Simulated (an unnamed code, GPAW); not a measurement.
# C/Co(0001) in an electric field

How does C/Co(0001) screen a perpendicular field?

Program: GPAW 26.7.0 and the unnamed code. Level of theory: unnamed-code plane waves; slab in vacuum with a dipole correction, relaxation; PAW set soft_1, in the first sound run; inputs show where later runs differ. Results are calculated unless marked as measured.

This is a report of a sequence of runs, with most program output left out.

## Step 1: The starting structure

The cell holds 5 atoms: 4 Co and 1 C. Its edges and angles: a = 2.510 Å, b = 2.510 Å, c = 26.127 Å, α = 90.0°, β = 90.0°, γ = 60.0°. Vacuum lies along c.

## Step 2: Relaxing the atoms

Forces are removed first; all later runs use this geometry. The lowest 2 atoms are held at bulk positions and keep their forces.

Input file input.yaml:

```yaml
crystal:
  lattice:
    - [2.51, 0.0, 0.0]
    - [1.255, 2.1737237635, 0.0]
    - [0.0, 0.0, 26.12683]
  atoms:
    - { symbol: Co, position: [0.6666666667, 0.6666666667, 0.344473478], spin: 1.7 }
    - { symbol: Co, position: [0.0, 0.0, 0.4223861065], spin: 1.7 }
    - { symbol: Co, position: [0.6666666667, 0.6666666667, 0.5002987351], spin: 1.7 }
    - { symbol: Co, position: [0.0, 0.0, 0.5782113636], spin: 1.7 }
    - { symbol: C, position: [0.0, 0.0, 0.655526522] }
magnetization:
  spin_polarized: true
kpoints:
  mp_grid: { grid: [14, 14, 1] }
hamiltonian:
  xc: pbe
  pseudopotentials: { kind: paw, paw: { folder: soft_1 } }
scf:
  occupations: { method: fermi_dirac, width: 0.1 }
efield:
  axis: 3
  dipole_correction: true
  ramp_width: 0.05
relax:
  f_tol: 0.02
  max_steps: 60
  constraints: [{ sites: [0, 1] }]
output:
  write_potential: true
  write_density: true
  volumetric_format: npy
```

The run is started by

```sh
> dft run input.yaml --threads 4 --pin off --max-ram 8192MiB --backend cpu --events-out ev --progress --plain --runs-dir out
```

The job ended after 49 s (4 threads of Intel Xeon Platinum 8488C (Sapphire Rapids), shared host; peak memory 0.62 GiB; 3 min of CPU time).

Relaxation path:

| step | energy less that of the first step (eV) | largest force component (eV/Å) |
| --- | --- | --- |
| 1 | 0.0000 | 2.0920 |
| 2 | -0.2333 | 2.0714 |
| 3 | -0.5771 | 1.4002 |
| 4 | -0.6221 | 0.3246 |
| 5 | -0.6249 | 0.0041 |
| 6 | -0.6249 | 0.0036 |

Forces are held to the 6 operations that the run works with; a distortion that breaks them can't arise in this run.

The atoms that moved most (Å):

| atom | dx | dy | dz | length |
| --- | --- | --- | --- | --- |
| C5 | 0.000 | 0.000 | -0.339 | 0.339 |
| Co3 | 0.000 | 0.000 | -0.048 | 0.048 |
| Co4 | 0.000 | 0.000 | 0.041 | 0.041 |

Final coordinates:

```cif
data_structure
_symmetry_space_group_name_H-M 'P 1'
_symmetry_Int_Tables_number 1
_cell_length_a 2.5100
_cell_length_b 2.5100
_cell_length_c 26.1268
_cell_angle_alpha 90.000
_cell_angle_beta 90.000
_cell_angle_gamma 60.000
_cell_volume 142.55
loop_
_atom_site_label
_atom_site_type_symbol
_atom_site_fract_x
_atom_site_fract_y
_atom_site_fract_z
_atom_site_occupancy
Co1 Co 0.66667 0.66667 0.34447 1
Co2 Co 0.00000 0.00000 0.42239 1
Co3 Co 0.66667 0.66667 0.49845 1
Co4 Co 0.00000 0.00000 0.57979 1
C5 C 0.00000 0.00000 0.64257 1
```

This step gave:

* free energy: -20750.7548 eV
* smearing term TS: 0.1700 eV
* magnetization: 5.553 μB
* absolute magnetization: 6.270 μB
* site moments: 1.806, 1.735, 1.681, 0.5807, -0.04449 μB
* symmetry operations: 6
* upper work function: 6.843 eV
* lower work function: 4.976 eV
* dipole along the normal: -0.05629 e·Å
* dipole field: -0.07146 V/Å
* vacuum level above: 9.250 eV
* vacuum level below: 7.383 eV

The electrostatic potential energy of an electron (with the applied field's), less the Fermi level, planar mean oscillates, so the rows of the table below give means over windows of 2.03 Å about each position, cut where the curve ends. Its maxima inside the range that stand out by 2 % of the span (Å: eV): 10.0: -0.677, 12.0: -1.11, 14.1: -0.158, 16.1: -1.42, 21.3: 6.84. Its minima: 9.0: -18.0, 11.0: -18.1, 13.1: -18.0, 15.1: -18.0, 16.8: -11.2.

Electrostatic potential energy of an electron (with the applied field's), less the Fermi level, planar mean against z; means over each step:

| z (Å) | electrostatic potential energy of an electron (with the applied field's), less the Fermi level, planar mean (eV) |
| --- | --- |
| 1.01 | 5.13 |
| 3.04 | 4.97 |
| 5.08 | 4.97 |
| 7.11 | 3.94 |
| 9.14 | -9.97 |
| 11.17 | -10.2 |
| 13.20 | -9.97 |
| 15.23 | -10.1 |
| 17.26 | -1.96 |
| 19.29 | 6.79 |
| 21.32 | 6.84 |
| 23.35 | 6.84 |
| 25.38 | 6.73 |

Valence density, planar mean against z:

| z (Å) | density (e/Å³) | rho spin (e/Å³) |
| --- | --- | --- |
| 5.0 | 7.1e-5 | -1.7e-5 |
| 5.5 | 2.5e-4 | -5.0e-5 |
| 6.0 | 8.8e-4 | -1.4e-4 |
| 6.5 | 0.00308 | -3.8e-4 |
| 7.0 | 0.0110 | -8.5e-4 |
| 7.5 | 0.0385 | -8.8e-4 |
| 8.0 | 0.139 | 0.00801 |
| 8.5 | 0.974 | 0.0987 |
| 9.0 | 4.11 | 0.470 |
| 9.5 | 1.01 | 0.0961 |
| 10.0 | 0.303 | -0.0112 |
| 10.5 | 0.861 | 0.0729 |
| 11.0 | 3.98 | 0.447 |
| 11.5 | 1.15 | 0.109 |
| 12.0 | 0.328 | -0.00964 |
| 12.5 | 0.895 | 0.0708 |
| 13.0 | 3.95 | 0.432 |
| 13.5 | 1.05 | 0.0946 |
| 14.0 | 0.272 | -0.00156 |
| 14.5 | 0.528 | -3.2e-4 |
| 15.0 | 3.42 | 0.162 |
| 15.5 | 1.82 | 0.0643 |
| 16.0 | 0.451 | -0.00678 |
| 16.5 | 0.532 | -0.00845 |
| 17.0 | 0.503 | -0.00513 |
| 17.5 | 0.225 | -0.00678 |
| 18.0 | 0.0484 | -0.00182 |
| 18.5 | 0.00957 | -4.0e-4 |
| 19.0 | 0.00180 | -7.9e-5 |
| 19.5 | 3.6e-4 | -1.6e-5 |

Site moment by atom:

| atom | site moment (μB) |
| --- | --- |
| Co1 | 1.81 |
| Co2 | 1.73 |
| Co3 | 1.68 |
| Co4 | 0.58 |
| C5 | -0.04 |

The relaxation lowered the energy of the cell by 0.625 eV.

## Step 3: The slab's potential

With the geometry fixed, the planar mean of the potential gives the vacuum level on each side.

This step: GPAW, PAW setups; slab in vacuum (GPAW 26.7.0).

Input file run.py:

```python
import json
import numpy as np
from ase import Atoms
from gpaw import GPAW, PW

slab = Atoms(
    ['Co', 'Co', 'Co', 'Co', 'C'],
    positions=[
        [2.51000, 1.44915, 9.00000],
        [0.00000, 0.00000, 11.03561],
        [2.51000, 1.44915, 13.02288],
        [0.00000, 0.00000, 15.14819],
        [-0.00000, 0.00000, 16.78823]],
    cell=[[2.51, 0.0, 0.0], [1.255, 2.17372, 0.0], [0.0, 0.0, 26.12683]],
    pbc=[True, True, False],
    magmoms=[1.7, 1.7, 1.7, 1.7, 0.0])

slab.calc = GPAW(mode=PW(500), xc='PBE', kpts={'size': (14, 14, 1), 'gamma': True},
                 occupations={'name': 'fermi-dirac', 'width': 0.1}, nbands='160%',
                 convergence={'density': 1e-05}, maxiter=200,
                 poissonsolver={'dipolelayer': 'xy'},
                 symmetry={'tolerance': 1e-3}, txt='slab.txt')
result = {}
energy = slab.get_potential_energy()
fermi = slab.calc.get_fermi_level()
v = slab.calc.get_electrostatic_potential().mean((0, 1)) - fermi
n = slab.calc.get_pseudo_density().mean((0, 1))
L = slab.cell[2, 2]
z = np.arange(len(v)) * L / len(v)
low, high = slab.positions[:, 2].min(), slab.positions[:, 2].max()
below, above = np.interp([low - 6.8, high + 6.8], z, v)
slopes = [np.interp(x, z, np.gradient(v, z)) for x in (low - 6.8, high + 6.8)]
eps = np.array([[slab.calc.get_eigenvalues(k, s) for k in range(len(slab.calc.get_ibz_k_points()))]
                for s in range(slab.calc.get_number_of_spins())]) - fermi
top, bottom = eps[eps < 0].max(), eps[eps > 0].min()
dipole = slab.get_dipole_moment()[2]
print(f'energy {energy:.4f} eV, Fermi level {fermi:.4f} eV, dipole {dipole:.5f} e A')
print(f'potential 6.8 A off the faces, from the Fermi level: lower {below:.4f} eV, upper {above:.4f} eV')
print(f'slope of the potential there: lower {slopes[0]:.5f}, upper {slopes[1]:.5f} eV/A')
print(f'nearest levels on the mesh: {top:.4f} and {bottom:.4f} eV')
print('magnetic moment', round(slab.get_magnetic_moment(), 3))
result.update(energy=energy, fermi=fermi, dipole=dipole, below=below, above=above, slopes=slopes, edges=[top, bottom],
              z=z.tolist(), v=v.tolist(), n=n.tolist(), positions=slab.positions.tolist(),
              forces=slab.get_forces(apply_constraint=False).tolist(), moments=slab.get_magnetic_moments().tolist())
json.dump(result, open('result.json', 'w'))
```

The run is started by

```sh
> OMP_NUM_THREADS=1 OPENBLAS_NUM_THREADS=1 python run.py
```

This step gave:

* dipole along the normal: -0.05626 e·Å
* levels nearest the Fermi level on the mesh: -0.004321, 0.005167 eV from the Fermi level
* upper work function: 6.861 eV
* lower work function: 4.984 eV
* site moments: 1.797, 1.732, 1.675, 0.6359, -0.03280 μB
* sum of the site moments: 5.806 μB

The electrostatic potential energy of an electron (without an applied field's), less the Fermi level, planar mean by z:

| z (Å) | electrostatic potential energy of an electron (without an applied field's), less the Fermi level, planar mean (eV) |
| --- | --- |
| 0.0 | 5.92 |
| 0.5 | 4.98 |
| 1.0 | 4.98 |
| 1.5 | 4.98 |
| 2.0 | 4.98 |
| 2.5 | 4.98 |
| 3.0 | 4.98 |
| 3.5 | 4.98 |
| 4.0 | 4.98 |
| 4.5 | 4.98 |
| 5.0 | 4.98 |
| 5.5 | 4.98 |
| 6.0 | 4.96 |
| 6.5 | 4.90 |
| 7.0 | 4.67 |
| 7.5 | 3.89 |
| 8.0 | 1.13 |
| 8.5 | -8.75 |
| 9.0 | -23.7 |
| 9.5 | -8.81 |
| 10.0 | -0.764 |
| 10.5 | -7.83 |
| 11.0 | -23.5 |
| 11.5 | -10.1 |
| 12.0 | -1.12 |
| 12.5 | -8.13 |
| 13.0 | -23.5 |
| 13.5 | -9.62 |
| 14.0 | -0.398 |
| 14.5 | -4.60 |
| 15.0 | -21.6 |
| 15.5 | -14.4 |
| 16.0 | -1.63 |
| 16.5 | -8.79 |
| 17.0 | -10.9 |
| 17.5 | 2.70 |
| 18.0 | 6.05 |
| 18.5 | 6.70 |
| 19.0 | 6.83 |
| 19.5 | 6.85 |
| 20.0 | 6.86 |
| 20.5 | 6.86 |
| 21.0 | 6.86 |
| 21.5 | 6.86 |
| 22.0 | 6.86 |
| 22.5 | 6.86 |
| 23.0 | 6.86 |
| 23.5 | 6.86 |
| 24.0 | 6.86 |
| 24.5 | 6.86 |
| 25.0 | 6.86 |
| 25.5 | 6.86 |
| 26.0 | 6.27 |

The pseudo valence density, planar mean oscillates, so the rows of the table below give means over windows of 2.13 Å about each position, cut where the curve ends. Its maxima inside the range that stand out by 2 % of the span (Å: e/Å³): 8.9: 1.70, 11.0: 1.81, 13.0: 1.77, 15.1: 1.78, 16.5: 0.539. Its minima: 10.1: 0.301, 12.0: 0.319, 14.1: 0.259, 16.1: 0.439.

Pseudo valence density, planar mean against z; means over each step:

z (Å), pseudo valence density, planar mean (e/Å³) and a bar:
```
     3.19       0.00 
     5.32       0.00 
     7.46       0.11 ####
     9.58       0.81 #############################
    11.71       0.85 ##############################
    13.84       0.78 ############################
    15.97       0.79 ############################
    18.11       0.12 ####
    20.23       0.00
```

Force by atom:

| atom | x (eV/Å) | y (eV/Å) | z (eV/Å) | size |
| --- | --- | --- | --- | --- |
| Co1 | 0.000 | 0.000 | 0.317 | 0.317 |
| Co2 | 0.000 | 0.000 | -0.378 | 0.378 |
| Co3 | 0.000 | 0.000 | 0.027 | 0.027 |
| Co4 | 0.000 | 0.000 | -0.523 | 0.523 |
| C5 | 0.000 | 0.000 | 0.563 | 0.563 |

The potential is flat to 5.0e-4 eV/Å where it is read, so the vacuum is wide enough. The geometry is the other program's minimum; here the largest force on a free atom is 0.56 eV/Å.

## Step 4: In a field

A uniform field along the normal polarises the slab; the atoms stay fixed, so this is the electronic response alone.

Changes to run.py since step 3:

```diff
@@ -4,2 +4,3 @@
 from gpaw import GPAW, PW
+from gpaw.external import ConstantElectricField
 
@@ -21,2 +22,3 @@
                  poissonsolver={'dipolelayer': 'xy'},
+                 external=ConstantElectricField(-0.2, [0, 0, 1]),
                  symmetry={'tolerance': 1e-3}, txt='slab.txt')
```

Numbers from this step:

- dipole along the normal: -0.1195 e·Å
- levels nearest the Fermi level on the mesh: -0.002805, 0.005159 eV from the Fermi level
- site moments: 1.797, 1.733, 1.675, 0.6381, -0.03246 μB
- sum of the site moments: 5.811 μB
- potential below the slab, the applied field's own ramp left out: 3.834 eV from the Fermi level
- potential above the slab, the applied field's own ramp left out: 7.798 eV from the Fermi level

Table of electrostatic potential energy of an electron (without an applied field's), less the Fermi level, planar mean by z:

z (Å), electrostatic potential energy of an electron (without an applied field's), less the Fermi level, planar mean (eV) and a bar from the least value:
```
      0.0        5.8 ############################
      0.5        3.8 ##########################
      1.0        3.8 ##########################
      1.5        3.8 ##########################
      2.0        3.8 ##########################
      2.5        3.8 ##########################
      3.0        3.8 ##########################
      3.5        3.8 ##########################
      4.0        3.8 ##########################
      4.5        3.8 ##########################
      5.0        3.8 ##########################
      5.5        3.8 ##########################
      6.0        3.8 ##########################
      6.5        3.8 ##########################
      7.0        3.6 ##########################
      7.5        2.8 #########################
      8.0        0.1 #######################
      8.5       -9.7 ##############
      9.0      -24.5 
      9.5       -9.5 ##############
     10.0       -1.4 #####################
     10.5       -8.3 ###############
     11.0      -23.9 #
     11.5      -10.5 #############
     12.0       -1.3 ######################
     12.5       -8.2 ###############
     13.0      -23.5 #
     13.5       -9.5 ##############
     14.0       -0.2 #######################
     14.5       -4.3 ###################
     15.0      -21.2 ###
     15.5      -13.9 ##########
     16.0       -1.0 ######################
     16.5       -8.1 ###############
     17.0      -10.1 #############
     17.5        3.6 ##########################
     18.0        7.0 #############################
     18.5        7.6 ##############################
     19.0        7.8 ##############################
     19.5        7.8 ##############################
     20.0        7.8 ##############################
     20.5        7.8 ##############################
     21.0        7.8 ##############################
     21.5        7.8 ##############################
     22.0        7.8 ##############################
     22.5        7.8 ##############################
     23.0        7.8 ##############################
     23.5        7.8 ##############################
     24.0        7.8 ##############################
     24.5        7.8 ##############################
     25.0        7.8 ##############################
     25.5        7.8 ##############################
     26.0        6.5 #############################
```

Force by atom:

| atom | x (eV/Å) | y (eV/Å) | z (eV/Å) | size |
| --- | --- | --- | --- | --- |
| Co1 | 0.000 | 0.000 | 0.320 | 0.320 |
| Co2 | 0.000 | 0.000 | -0.382 | 0.382 |
| Co3 | 0.000 | 0.000 | 0.025 | 0.025 |
| Co4 | 0.000 | 0.000 | -0.528 | 0.528 |
| C5 | 0.000 | 0.000 | 0.570 | 0.570 |

The dipole is now -0.120 e Å, against -0.056 in the run without a field.

## Step 5: Field on

Changes to run.py since step 4:

```diff
@@ -22,3 +22,3 @@
                  poissonsolver={'dipolelayer': 'xy'},
-                 external=ConstantElectricField(-0.2, [0, 0, 1]),
+                 external=ConstantElectricField(-0.1, [0, 0, 1]),
                  symmetry={'tolerance': 1e-3}, txt='slab.txt')
```

Numbers from this step:

```yaml
dipole_along_the_normal: -0.08812 e·Å
levels_nearest_the_fermi_level_on_the_mesh: -0.004275, 0.005091 eV from the Fermi level
site_moments: 1.797, 1.732, 1.675, 0.6370, -0.03263 μB
sum_of_the_site_moments: 5.808 μB
potential_below_the_slab_the_applied_field_s_own_ramp_left_out: 4.408 eV from the Fermi level
potential_above_the_slab_the_applied_field_s_own_ramp_left_out: 7.329 eV from the Fermi level
```

The electrostatic potential energy of an electron (without an applied field's), less the Fermi level, planar mean oscillates, so the rows of the table below give means over windows of 2.03 Å about each position, cut where the curve ends. Its maxima inside the range that stand out by 2 % of the span (Å: eV): 10.1: -1.07, 12.0: -1.23, 14.1: -0.111, 16.1: -0.999, 25.6: 7.33. Its minima: 9.0: -24.1, 11.0: -24.0, 13.1: -23.6, 15.2: -23.4, 16.7: -15.6.

Electrostatic potential energy of an electron (without an applied field's), less the Fermi level, planar mean against z; means over each step:

| z (Å) | electrostatic potential energy of an electron (without an applied field's), less the Fermi level, planar mean (eV) |
| --- | --- |
| 1.01 | 4.54 |
| 3.04 | 4.41 |
| 5.08 | 4.40 |
| 7.11 | 3.42 |
| 9.14 | -10.7 |
| 11.17 | -10.7 |
| 13.20 | -10.3 |
| 15.23 | -10.2 |
| 17.26 | -2.29 |
| 19.29 | 7.28 |
| 21.32 | 7.33 |
| 23.35 | 7.33 |
| 25.38 | 7.24 |

Force by atom:

| atom | x (eV/Å) | y (eV/Å) | z (eV/Å) | size |
| --- | --- | --- | --- | --- |
| Co1 | 0.000 | 0.000 | 0.320 | 0.320 |
| Co2 | 0.000 | 0.000 | -0.380 | 0.380 |
| Co3 | 0.000 | 0.000 | 0.027 | 0.027 |
| Co4 | 0.000 | 0.000 | -0.525 | 0.525 |
| C5 | 0.000 | 0.000 | 0.567 | 0.567 |

The dipole is now -0.0881 e Å, against -0.056 in the run without a field.

## Step 6: Field on

Changes to run.py since step 5:

```diff
@@ -22,3 +22,3 @@
                  poissonsolver={'dipolelayer': 'xy'},
-                 external=ConstantElectricField(-0.1, [0, 0, 1]),
+                 external=ConstantElectricField(-0.05, [0, 0, 1]),
                  symmetry={'tolerance': 1e-3}, txt='slab.txt')
```

Electrostatic potential energy of an electron (without an applied field's), less the Fermi level, planar mean against z:

| z (Å) | electrostatic potential energy of an electron (without an applied field's), less the Fermi level, planar mean (eV) |
| --- | --- |
| 0.0 | 5.90 |
| 0.5 | 4.70 |
| 1.0 | 4.70 |
| 1.5 | 4.70 |
| 2.0 | 4.70 |
| 2.5 | 4.70 |
| 3.0 | 4.70 |
| 3.5 | 4.70 |
| 4.0 | 4.70 |
| 4.5 | 4.70 |
| 5.0 | 4.69 |
| 5.5 | 4.69 |
| 6.0 | 4.67 |
| 6.5 | 4.61 |
| 7.0 | 4.39 |
| 7.5 | 3.62 |
| 8.0 | 0.876 |
| 8.5 | -8.98 |
| 9.0 | -23.9 |
| 9.5 | -8.99 |
| 10.0 | -0.917 |
| 10.5 | -7.95 |
| 11.0 | -23.6 |
| 11.5 | -10.2 |
| 12.0 | -1.17 |
| 12.5 | -8.16 |
| 13.0 | -23.5 |
| 13.5 | -9.60 |
| 14.0 | -0.351 |
| 14.5 | -4.53 |
| 15.0 | -21.5 |
| 15.5 | -14.3 |
| 16.0 | -1.48 |
| 16.5 | -8.62 |
| 17.0 | -10.7 |
| 17.5 | 2.91 |
| 18.0 | 6.28 |
| 18.5 | 6.93 |
| 19.0 | 7.06 |
| 19.5 | 7.09 |
| 20.0 | 7.09 |
| 20.5 | 7.09 |
| 21.0 | 7.09 |
| 21.5 | 7.09 |
| 22.0 | 7.09 |
| 22.5 | 7.09 |
| 23.0 | 7.09 |
| 23.5 | 7.09 |
| 24.0 | 7.09 |
| 24.5 | 7.09 |
| 25.0 | 7.09 |
| 25.5 | 7.10 |
| 26.0 | 6.34 |

## Step 7: Field on

Changes to run.py since step 6:

```diff
@@ -22,3 +22,3 @@
                  poissonsolver={'dipolelayer': 'xy'},
-                 external=ConstantElectricField(-0.05, [0, 0, 1]),
+                 external=ConstantElectricField(0.05, [0, 0, 1]),
                  symmetry={'tolerance': 1e-3}, txt='slab.txt')
```

(Continued in part 2 of 2.)

[Logs are printed without paths, hosts, clocks, repeated set-up lines and the standing remarks that a program may print on its own settings, such as how far it seeks lower states.]

[Hosts, paths, dates, database ids (printed as entryN), source tags and the programs' standing remarks are cut or masked in the printed files.]
